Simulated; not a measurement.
# SnPt (model cell, started as CsCl type): phonon inputs changed, part 2 of 2

Which inputs matter for the phonons of SnPt (model cell, started as CsCl type), and which break the run?

DFT PBE, scalar-relativistic, plane waves, PAW.

So far, highest frequency on the path or at a solved wavevector (cm⁻¹): step 2 (response at finite wavevector) 156.

The structure was built from a prototype and need not be the compound's stable phase.

## Step 3: Test: a typed displacement of 0.08 Å

The change under test: a typed displacement of 0.08 Å. A short step drowns in force noise and a long one picks up anharmonic terms. Against the base run the input also has finite displacements, to which this key belongs, in place of linear response, in a 2×2×2 supercell.

File input.yaml:

```yaml
crystal:
  lattice:
    - [3.3808514485, 0.0, 0.0]
    - [0.0, 3.3808514485, 0.0]
    - [0.0, 0.0, 3.3808514485]
  atoms:
    - { symbol: Pt, position: [0.0, 0.0, 0.0] }
    - { symbol: Sn, position: [0.5, 0.5, 0.5] }
kpoints:
  mp_grid: { grid: [12, 12, 12] }
hamiltonian:
  xc: pbe
scf:
  occupations: { method: methfessel_paxton, width: 0.15 }
output:
  eigenvalues: true
phonons:
  method: fd
  supercell: [2, 2, 2]
  temperatures: { t_max: 1000, t_step: 50 }
  qpath:
    path:
      - [[0.0, 0.0, 0.0], [0.0, 0.5, 0.0], [0.5, 0.5, 0.0], [0.0, 0.0, 0.0], [0.5, 0.5, 0.5], [0.0, 0.5, 0.0]]
      - [[0.5, 0.5, 0.5], [0.5, 0.5, 0.0]]
    npoints: 10
  amplitude: 0.08
```

Command:

```bash
$ dft run input.yaml --threads 4 --pin off --max-ram 7168MiB --backend cpu --events-out ev --progress --plain --runs-dir out
```

Numbers of over 12 decimals in the logs are rounded to 6 here.

Output:

```text
[...]
Crystal: 16 atoms, lattice volume = 309.149 Å³
Basis set: ecut = 420 eV, 6031 PW (Γ), exchange–correlation on 96×96×96 points (8 copies of the dense FFT grid, shifted against one another)
Bands: 150, of which v1, the nominal top of the filled ones, is band 128 counted from 1 (127 counted from 0)
Symmetry: 384 space group operations
k-points: 20 of 216
[...]
SCF iter   1: F=—  HF=-148381.164087 eV  |F-HF|=—  |Δ(HF+E_count)|=         —  Δρ=2.01e-7  dr2=6.52e-11  ethr=3.91e-12  ⟨swp⟩=3.0  Hψ=7686  notcnv=0  defer=21
[...]
SCF iter   2: F=-148381.164087 eV  HF=-148381.164087 eV  |F-HF|=2.91e-11  |Δ(HF+E_count)|=    0.00e0  S|Δr|=    0.00e0  Δρ=1.10e-7  dr2=2.00e-11  ethr=1.00e-12  ⟨swp⟩=4.5  Hψ=7197  notcnv=0
SCF 1 converged in 2 iterations: F = -148381.164087 eV  dr2 = 2.00e-11
[...]
Crystal: 2 atoms, lattice volume = 38.644 Å³
Basis set: ecut = 420 eV, 739 PW (Γ), exchange–correlation on 48×48×48 points (8 copies of the dense FFT grid, shifted against one another)
Bands: 20, of which v1, the nominal top of the filled ones, is band 16 counted from 1 (15 counted from 0)
Symmetry: 48 space group operations
k-points: 84 of 1728
[...]
SCF iter   2: F=-18547.645511 eV  HF=-18547.645511 eV  |F-HF|=7.28e-11  |Δ(HF+E_count)|=   2.24e-6  S|Δr|=    0.00e0  Δρ=4.43e-7  dr2=8.15e-11  ethr=1.00e-12  ⟨swp⟩=5.4  Hψ=6013  notcnv=0
SCF 2 converged in 2 iterations: F = -18547.645511 eV  dr2 = 8.15e-11
[...]
Symmetry: 6 space group operations
k-points: 32 of 216 (time reversal used)
[...]
SCF iter   9: F=-148381.160466 eV  HF=-148381.160466 eV  |F-HF|=0.00e0  |Δ(HF+E_count)|=    0.00e0  S|Δr|=    0.00e0  Δρ=5.74e-8  dr2=2.40e-11  ethr=1.00e-12  ⟨swp⟩=4.0  Hψ=14961  notcnv=0
SCF 3 converged in 9 iterations: F = -148381.160466 eV  dr2 = 2.40e-11
[...]
SCF iter  10: F=-148381.149177 eV  HF=-148381.149177 eV  |F-HF|=2.91e-11  |Δ(HF+E_count)|=  2.91e-11  S|Δr|=    0.00e0  Δρ=4.65e-8  dr2=1.02e-11  ethr=1.00e-12  ⟨swp⟩=4.1  Hψ=14885  notcnv=0
SCF 4 converged in 10 iterations: F = -148381.149177 eV  dr2 = 1.02e-11
the harmonic batch is solved at displacements of 0.04 Å and a dr2 threshold of 1.0e-9 eV too, to whose constants those of the typed 0.08 Å and 1.0e-9 eV are held (scf.occupations.method, Limitations)
SCF iter   1: F=—  HF=-148381.164087 eV  |F-HF|=—  |Δ(HF+E_count)|=         —  Δρ=2.01e-7  dr2=6.52e-11  ethr=3.91e-12  ⟨swp⟩=3.0  Hψ=7686  notcnv=0  defer=21
SCF iter   2: F=-148381.164087 eV  HF=-148381.164087 eV  |F-HF|=2.91e-11  |Δ(HF+E_count)|=    0.00e0  S|Δr|=    0.00e0  Δρ=1.10e-7  dr2=2.00e-11  ethr=1.00e-12  ⟨swp⟩=4.5  Hψ=7197  notcnv=0
SCF 5 converged in 2 iterations: F = -148381.164087 eV  dr2 = 2.00e-11
[...]
SCF iter   8: F=-148381.163204 eV  HF=-148381.163204 eV  |F-HF|=0.00e0  |Δ(HF+E_count)|=  5.82e-11  S|Δr|=    0.00e0  Δρ=7.07e-8  dr2=1.58e-11  ethr=1.00e-12  ⟨swp⟩=4.5  Hψ=15318  notcnv=0
SCF 6 converged in 8 iterations: F = -148381.163204 eV  dr2 = 1.58e-11
[...]
SCF iter   9: F=-148381.160382 eV  HF=-148381.160382 eV  |F-HF|=0.00e0  |Δ(HF+E_count)|=  5.82e-11  S|Δr|=    0.00e0  Δρ=5.42e-8  dr2=2.14e-11  ethr=1.00e-12  ⟨swp⟩=4.1  Hψ=14912  notcnv=0
SCF 7 converged in 9 iterations: F = -148381.160382 eV  dr2 = 2.14e-11
WARN: the harmonic batch is taken at displacements of 0.04 Å and a dr2 threshold of 1.0e-9 eV from here on, in place of the typed 0.08 Å and 1.0e-9 eV, a step that its levels, its solves or its constants may not bear out (scf.occupations.method, Limitations); of what is allowed (1 % of a squared frequency or a pattern's product, and what the solves leave) the two part by 31.19
[...]
SCF iter   1: F=—  HF=-148381.164087 eV  |F-HF|=—  |Δ(HF+E_count)|=         —  Δρ=2.01e-7  dr2=6.52e-11  ethr=3.91e-12  ⟨swp⟩=3.0  Hψ=7686  notcnv=0  defer=21
SCF iter   2: F=-148381.164087 eV  HF=-148381.164087 eV  |F-HF|=2.91e-11  |Δ(HF+E_count)|=    0.00e0  S|Δr|=    0.00e0  Δρ=1.10e-7  dr2=2.00e-11  ethr=1.00e-12  ⟨swp⟩=4.5  Hψ=7197  notcnv=0
SCF 8 converged in 2 iterations: F = -148381.164087 eV  dr2 = 2.00e-11
[...]
SCF iter   8: F=-148381.163867 eV  HF=-148381.163867 eV  |F-HF|=2.91e-11  |Δ(HF+E_count)|=  2.91e-11  S|Δr|=    0.00e0  Δρ=3.28e-8  dr2=2.86e-12  ethr=1.00e-12  ⟨swp⟩=4.2  Hψ=14891  notcnv=0
SCF 9 converged in 8 iterations: F = -148381.163867 eV  dr2 = 2.86e-12
[...]
SCF iter   8: F=-148381.163162 eV  HF=-148381.163162 eV  |F-HF|=8.73e-11  |Δ(HF+E_count)|=  2.91e-11  S|Δr|=    0.00e0  Δρ=8.39e-8  dr2=4.06e-11  ethr=1.00e-12  ⟨swp⟩=4.2  Hψ=15054  notcnv=0
SCF 10 converged in 8 iterations: F = -148381.163162 eV  dr2 = 4.06e-11
the harmonic batch is taken at displacements of 0.02 Å and a dr2 threshold of 1.0e-9 eV from here on, in place of 0.04 Å and 1.0e-9 eV, a step that its levels, its solves or its constants may not bear out (scf.occupations.method, Limitations); of what is allowed (1 % of a squared frequency or a pattern's product, and what the solves leave) the two part by 5.26
[...]
SCF iter   1: F=—  HF=-148381.164087 eV  |F-HF|=—  |Δ(HF+E_count)|=         —  Δρ=2.01e-7  dr2=6.52e-11  ethr=3.91e-12  ⟨swp⟩=3.0  Hψ=7686  notcnv=0  defer=21
SCF iter   2: F=-148381.164087 eV  HF=-148381.164087 eV  |F-HF|=2.91e-11  |Δ(HF+E_count)|=    0.00e0  S|Δr|=    0.00e0  Δρ=1.10e-7  dr2=2.00e-11  ethr=1.00e-12  ⟨swp⟩=4.5  Hψ=7197  notcnv=0
SCF 11 converged in 2 iterations: F = -148381.164087 eV  dr2 = 2.00e-11
[...]
SCF iter   7: F=-148381.164032 eV  HF=-148381.164032 eV  |F-HF|=5.82e-11  |Δ(HF+E_count)|=  2.91e-11  S|Δr|=    0.00e0  Δρ=7.05e-8  dr2=2.60e-11  ethr=1.00e-12  ⟨swp⟩=4.2  Hψ=14922  notcnv=0
SCF 12 converged in 7 iterations: F = -148381.164032 eV  dr2 = 2.60e-11
[...]
SCF iter   8: F=-148381.163856 eV  HF=-148381.163856 eV  |F-HF|=0.00e0  |Δ(HF+E_count)|=  2.91e-11  S|Δr|=    0.00e0  Δρ=4.04e-8  dr2=9.71e-12  ethr=1.00e-12  ⟨swp⟩=4.1  Hψ=13756  notcnv=0
SCF 13 converged in 8 iterations: F = -148381.163856 eV  dr2 = 9.71e-12
[...]
SCF converged after 2 iterations
[...]
Free energy (F): -148381.164087 eV
[...]
Internal energy: -148381.159649 eV  (E = F + TS)
E sigma→0 (E₀):  -148381.162977 eV
Entropy (-TS):   -0.004438 eV (-0.277 meV/atom)
Fermi energy:    17.167226 eV
[...]
--- Band table (eV; the first three rows and the last of 20) ---
  k-point 0: bands = [... 124 lower, 15.8080, 15.8080, 17.2657, 17.2657, 17.2657, 17.3643, 17.3643, 17.3643, ... 18 higher]
  k-point 1: bands = [... 124 lower, 15.8117, 15.8117, 17.0912, 17.3772, 17.5296, 17.5296, 17.7198, 17.7198, ... 18 higher]
  k-point 2: bands = [... 124 lower, 15.8194, 15.8194, 16.5660, 16.9463, 17.4219, 17.4999, 17.4999, 17.7525, ... 18 higher]
  k-point 19: bands = [... 124 lower, 17.2152, 17.2152, 17.2152, 17.2152, 18.6940, 18.6940, 18.6940, 18.6940, ... 18 higher]
--- Phonons: 2 displaced members + reference (amplitude 0.01 Å, Σ member SCF iterations 15) ---
  symmetry images taken by strict's conditions (phonons.symmetry_images: auto; settled by no image being taken that strict refuses)
  ASR residual: 3.696e-5 → 0.000e0 eV/Å²; symmetrization residual: 2.480e-5 eV/Å²
  largest component of a force at the reference: 7.5e-28 eV/Å
  ASR residual per site (eV/Å²): 1.87e-5 3.70e-5
  Γ frequencies (cm⁻¹): 0.00 0.00 0.00 72.78 72.78 72.78
[...]
```

Elapsed: 5.6 min, on 4 threads of Intel Xeon Platinum 8259CL at 2.50GHz (Skylake/Cascade Lake), shared host; peak memory 2.2 GiB; 19 min of CPU time.

This step gave:

* atoms in the supercell: 16
* sum-rule residual before enforcement: 3.70e-5 eV/Å²
* lowest frequency on the path: -44.94 cm⁻¹
* highest optical mode at the zone centre (no LO-TO term): 72.78 cm⁻¹
* lowest optical zone-centre mode: 72.78 cm⁻¹

Patterns of degenerate modes are one choice out of their space. The modes at Γ (shares of kinetic energy by element, %):

```csv
mode,frequency (cm⁻¹),symmetry,Pt %,Sn %
1,0.0,acoustic,62,38
2,0.0,acoustic,62,38
3,0.0,acoustic,62,38
4,72.8,T1u,38,62
5,72.8,T1u,38,62
6,72.8,T1u,38,62
```

Displacements in mode 4 (72.8 cm⁻¹), the largest set to 1:
```
Pt1 -0.61  0.00  0.00
Sn2  1.00  0.00  0.00
```

With finite displacements and a typed displacement of 0.08 Å in place of linear response, the modes at Γ move by less than 0.1 cm⁻¹. The program judged the typed step too long and went on with 0.01 Å, as its log says.

## Step 4: Test: Gaussian smearing 0.01 eV

The change under test: Gaussian smearing 0.01 eV. Smearing changes how the states near the Fermi level or the gap screen a displacement. Against the base run the input also has a 2×2×2 q mesh.

input.yaml, the sections that differ from step 3:

```yaml
scf:
  occupations: { method: gaussian, width: 0.01 }
phonons:
  method: dfpt
  qmesh: [2, 2, 2]
  temperatures: { t_max: 1000, t_step: 50 }
  qpath:
    path:
      - [[0.0, 0.0, 0.0], [0.0, 0.5, 0.0], [0.5, 0.5, 0.0], [0.0, 0.0, 0.0], [0.5, 0.5, 0.5], [0.0, 0.5, 0.0]]
      - [[0.5, 0.5, 0.5], [0.5, 0.5, 0.0]]
    npoints: 10
# crystal, kpoints, hamiltonian, output: as in step 3
```

Output:

```text
[...]
Crystal: 2 atoms, lattice volume = 38.644 Å³
Basis set: ecut = 420 eV, 739 PW (Γ), exchange–correlation on 48×48×48 points (8 copies of the dense FFT grid, shifted against one another)
Bands: 20, of which v1, the nominal top of the filled ones, is band 16 counted from 1 (15 counted from 0)
Symmetry: 48 space group operations
k-points: 84 of 1728
[...]
SCF iter   1: F=—  HF=-18547.646105 eV  |F-HF|=—  |Δ(HF+E_count)|=         —  Δρ=2.59e-3  dr2=3.47e-3  ethr=1.77e-3  ⟨swp⟩=5.6  Hψ=7632  notcnv=0
[...]
SCF iter   9: F=-18547.645007 eV  HF=-18547.645007 eV  |F-HF|=7.28e-12  |Δ(HF+E_count)|=  1.09e-11  Δρ=4.34e-8  dr2=1.09e-12  ethr=1.00e-12  ⟨swp⟩=5.5  Hψ=6715  notcnv=0
SCF 1 converged in 9 iterations: F = -18547.645007 eV  dr2 = 1.09e-12
[...]
SCF iter   4: F=-18547.645007 eV  HF=-18547.645007 eV  |F-HF|=3.64e-12  |Δ(HF+E_count)|=  1.09e-11  Δρ=1.28e-7  dr2=6.48e-12  ethr=1.00e-12  ⟨swp⟩=1.2  Hψ=3717  notcnv=0
SCF 2 converged in 4 iterations: F = -18547.645007 eV  dr2 = 6.48e-12
[...]
NSCF: frozen V_eff on 84 k-points
[...]
SCF converged after 9 iterations
Free energy (F): -18547.645007 eV
[...]
Internal energy: -18547.644914 eV  (E = F + TS)
E sigma→0 (E₀):  -18547.644961 eV
Entropy (-TS):   -0.000093 eV (-0.047 meV/atom)
Fermi energy:    17.162954 eV
[...]
--- Band table (eV; the first three rows and the last of 84) ---
  k-point 0: bands = [... 12 lower, 14.8083, 14.8083, 14.8083, 19.1427, 19.1427, 19.1427, 21.6427, 26.2659]
  k-point 1: bands = [... 12 lower, 14.6888, 14.6888, 14.8079, 18.2815, 19.3812, 19.3812, 22.3226, 26.1366]
  k-point 2: bands = [... 12 lower, 14.4033, 14.4033, 14.8068, 16.9441, 20.0243, 20.0243, 23.1389, 25.7991]
  k-point 83: bands = [... 12 lower, 13.2555, 15.6483, 15.6483, 19.3209, 19.3209, 19.3209, 19.3209, 20.6368]
[...]
ASR residual: 3.855e-5 → 0.000e0 eV/Å²; symmetrization residual: 3.816e-5 eV/Å²
  ASR residual per site (eV/Å²): 3.86e-5 4.81e-6
  Γ frequencies (cm⁻¹): 0.00 0.00 0.00 74.88 74.88 74.88
--- Phonons (arbitrary-q DFPT): 4 irreducible q on the 2×2×2 mesh ---
[...]
interpolated dispersion: 62 rows × 6 modes
[...]
```

Wall time 61 s (4 threads); peak memory 1 GiB; 3.3 min of CPU time.

This step gave:

| Quantity | Value |
| --- | --- |
| sum-rule residual before enforcement | 3.86e-5 eV/Å² |
| lowest frequency on the path | -35.43 cm⁻¹ |
| highest optical mode at the zone centre (no LO-TO term) | 74.88 cm⁻¹ |
| lowest optical zone-centre mode | 74.88 cm⁻¹ |
| lowest mode on the q mesh (acoustic modes at Γ apart) | -35.43 cm⁻¹ |

Frequencies (cm⁻¹) solved at each irreducible wavevector; negative means imaginary. Frequencies by wavevector, by row:

```csv
q in reciprocal lattice units,star,mode 1,mode 2,mode 3,mode 4,mode 5,mode 6
0 0 0,1,0,0,0,74.9,74.9,74.9
0 0 -0.5,3,47.1,47.1,51.2,71.6,71.6,156
0 -0.5 -0.5,3,-35.4,-35.4,14.8,56.2,134.2,134.2
-0.5 -0.5 -0.5,1,62.2,62.2,62.2,119.1,119.1,119.1
```

Patterns of degenerate modes are one choice out of their space. Modes at Γ, with each element's share of the kinetic energy:

```csv
mode,frequency (cm⁻¹),symmetry,Pt %,Sn %
1,0.0,acoustic,62,38
2,0.0,acoustic,62,38
3,0.0,acoustic,62,38
4,74.9,T1u,38,62
5,74.9,T1u,38,62
6,74.9,T1u,38,62
```

With Gaussian smearing 0.01 eV the modes at Γ move by up to 2.1 cm⁻¹.

## Step 5: Test: SCF threshold 1e-05 eV

The change under test: SCF threshold 1e-05 eV. Left out, the threshold of a response run is 1e-10 eV or tighter, since second derivatives need a tighter ground state than energies do; the typed value is looser. Against the base run the input also has a 2×2×2 q mesh and a cap on SCF iterations.

Edit input.yaml of step 4 so:

```diff
@@ -13,3 +13,5 @@
 scf:
-  occupations: { method: gaussian, width: 0.01 }
+  occupations: { method: methfessel_paxton, width: 0.15 }
+  max_iter: 70
+  convergence: { dr2_threshold: 1.0e-05 }
 output:
```

Output:

```text
[...]
Crystal: 2 atoms, lattice volume = 38.644 Å³
Basis set: ecut = 420 eV, 739 PW (Γ), exchange–correlation on 48×48×48 points (8 copies of the dense FFT grid, shifted against one another)
Bands: 20, of which v1, the nominal top of the filled ones, is band 16 counted from 1 (15 counted from 0)
Symmetry: 48 space group operations
k-points: 84 of 1728
[...]
SCF iter   1: F=—  HF=-18547.646165 eV  |F-HF|=—  |Δ(HF+E_count)|=         —  Δρ=2.39e-3  dr2=1.93e-3  ethr=1.77e-3  ⟨swp⟩=5.2  Hψ=7314  notcnv=0
[...]
SCF iter   4: F=-18547.645510 eV  HF=-18547.645512 eV  |F-HF|=1.76e-6  |Δ(HF+E_count)|=   1.52e-5  S|Δr|=    0.00e0  Δρ=9.74e-5  dr2=3.76e-6  ethr=3.13e-8  ⟨swp⟩=9.8  Hψ=13020  notcnv=0
SCF 1 converged in 4 iterations: F = -18547.645510 eV  dr2 = 3.76e-6
[...]
SCF iter   2: F=-18547.645511 eV  HF=-18547.645511 eV  |F-HF|=7.87e-7  |Δ(HF+E_count)|=   2.57e-7  S|Δr|=    0.00e0  Δρ=5.96e-5  dr2=1.59e-6  ethr=6.40e-9  ⟨swp⟩=3.6  Hψ=4585  notcnv=0
SCF 2 converged in 2 iterations: F = -18547.645511 eV  dr2 = 1.59e-6
[...]
SCF converged after 4 iterations
[...]
Free energy (F): -18547.645510 eV
[...]
Internal energy: -18547.644955 eV  (E = F + TS)
E sigma→0 (E₀):  -18547.645371 eV
Entropy (-TS):   -0.000555 eV (-0.277 meV/atom)
Fermi energy:    17.166679 eV
[...]
--- Band table (eV; the first three rows and the last of 84) ---
  k-point 0: bands = [... 12 lower, 14.8220, 14.8220, 14.8220, 19.1413, 19.1413, 19.1413, 21.6439, 26.2666]
  k-point 1: bands = [... 12 lower, 14.7020, 14.7020, 14.8216, 18.2811, 19.3802, 19.3802, 22.3235, 26.1370]
  k-point 2: bands = [... 12 lower, 14.4157, 14.4157, 14.8205, 16.9459, 20.0239, 20.0239, 23.1397, 25.7987]
  k-point 83: bands = [... 12 lower, 13.2501, 15.6624, 15.6624, 19.3232, 19.3232, 19.3232, 19.3276, 20.6418]
[...]
ASR residual: 7.450e-2 → 0.000e0 eV/Å²; symmetrization residual: 1.980e-7 eV/Å²
  ASR residual per site (eV/Å²): 7.45e-2 2.88e-2
  Γ frequencies (cm⁻¹): 0.00 0.00 0.00 72.76 72.76 72.76
--- Phonons (arbitrary-q DFPT): 4 irreducible q on the 2×2×2 mesh ---
[...]
interpolated dispersion: 62 rows × 6 modes
[...]
```

The job ended after 70 s (4 threads; peak memory 1.1 GiB).

Numbers from this step:

```yaml
sum_rule_residual_before_enforcement: 0.07450 eV/Å²
lowest_frequency_on_the_path: -44.94 cm⁻¹
highest_optical_mode_at_the_zone_centre_no_lo_to_term: 72.76 cm⁻¹
lowest_optical_zone_centre_mode: 72.76 cm⁻¹
lowest_mode_on_the_q_mesh_acoustic_modes_at_gamma_apart: -44.94 cm⁻¹
```

Frequencies (cm⁻¹) solved at each irreducible wavevector; negative means imaginary. Frequencies by wavevector, by row:

```csv
q in reciprocal lattice units,star,mode 1,mode 2,mode 3,mode 4,mode 5,mode 6
0 0 0,1,0,0,0,72.8,72.8,72.8
0 0 -0.5,3,39.3,44.7,44.7,71.3,71.3,156
0 -0.5 -0.5,3,-44.9,-44.9,-12.2,53.4,131.7,131.7
-0.5 -0.5 -0.5,1,59.3,59.3,59.3,121.5,121.5,121.5
```

Patterns of degenerate modes are one choice out of their space. The modes at Γ (shares of kinetic energy by element, %):

```csv
mode,frequency (cm⁻¹),symmetry,Pt %,Sn %
1,0.0,acoustic,62,38
2,0.0,acoustic,62,38
3,0.0,acoustic,62,38
4,72.8,T1u,38,62
5,72.8,T1u,38,62
6,72.8,T1u,38,62
```

With SCF threshold 1e-05 eV the modes at Γ move by less than 0.1 cm⁻¹.

## Step 6: What came out

- highest optical mode at the zone centre (no LO-TO term), base: 72.8 cm⁻¹
- lowest optical zone-centre mode, base: 72.8 cm⁻¹
- highest optical mode at the zone centre (no LO-TO term), a typed displacement of 0.08 Å: 72.8 cm⁻¹
- lowest optical zone-centre mode, a typed displacement of 0.08 Å: 72.8 cm⁻¹
- highest optical mode at the zone centre (no LO-TO term), Gaussian smearing 0.01 eV: 74.9 cm⁻¹
- lowest optical zone-centre mode, Gaussian smearing 0.01 eV: 74.9 cm⁻¹
- highest optical mode at the zone centre (no LO-TO term), SCF threshold 1e-05 eV: 72.8 cm⁻¹
- lowest optical zone-centre mode, SCF threshold 1e-05 eV: 72.8 cm⁻¹

Of the tests that ran, the largest move (2.1 cm⁻¹) comes with Gaussian smearing 0.01 eV. With finite displacements and a typed displacement of 0.08 Å in place of linear response, the modes at Γ move by less than 0.1 cm⁻¹. The program judged the typed step too long and went on with 0.01 Å, as its log says. With Gaussian smearing 0.01 eV the modes at Γ move by up to 2.1 cm⁻¹. With SCF threshold 1e-05 eV the modes at Γ move by less than 0.1 cm⁻¹. The base run itself has imaginary modes: it ran to its end, but the structure is not a minimum. With no gap, or one that is small against the smearing, the frequencies hang on the k mesh and the smearing, most of all near Kohn anomalies. Spin-orbit coupling is left out, which can matter for the heavy elements here. The starting cell was built on a prototype and not taken from a measurement, so the phase need not exist. These are harmonic frequencies at zero temperature: anharmonic shifts, linewidths and thermal expansion are left out.

[Logs are printed without paths, hosts, clocks, repeated set-up lines and the standing remarks that a program may print on its own settings, such as how far it seeks lower states.]

[Hosts, paths, dates, database ids (printed as entryN), source tags and the programs' standing remarks are cut or masked in the printed files.]
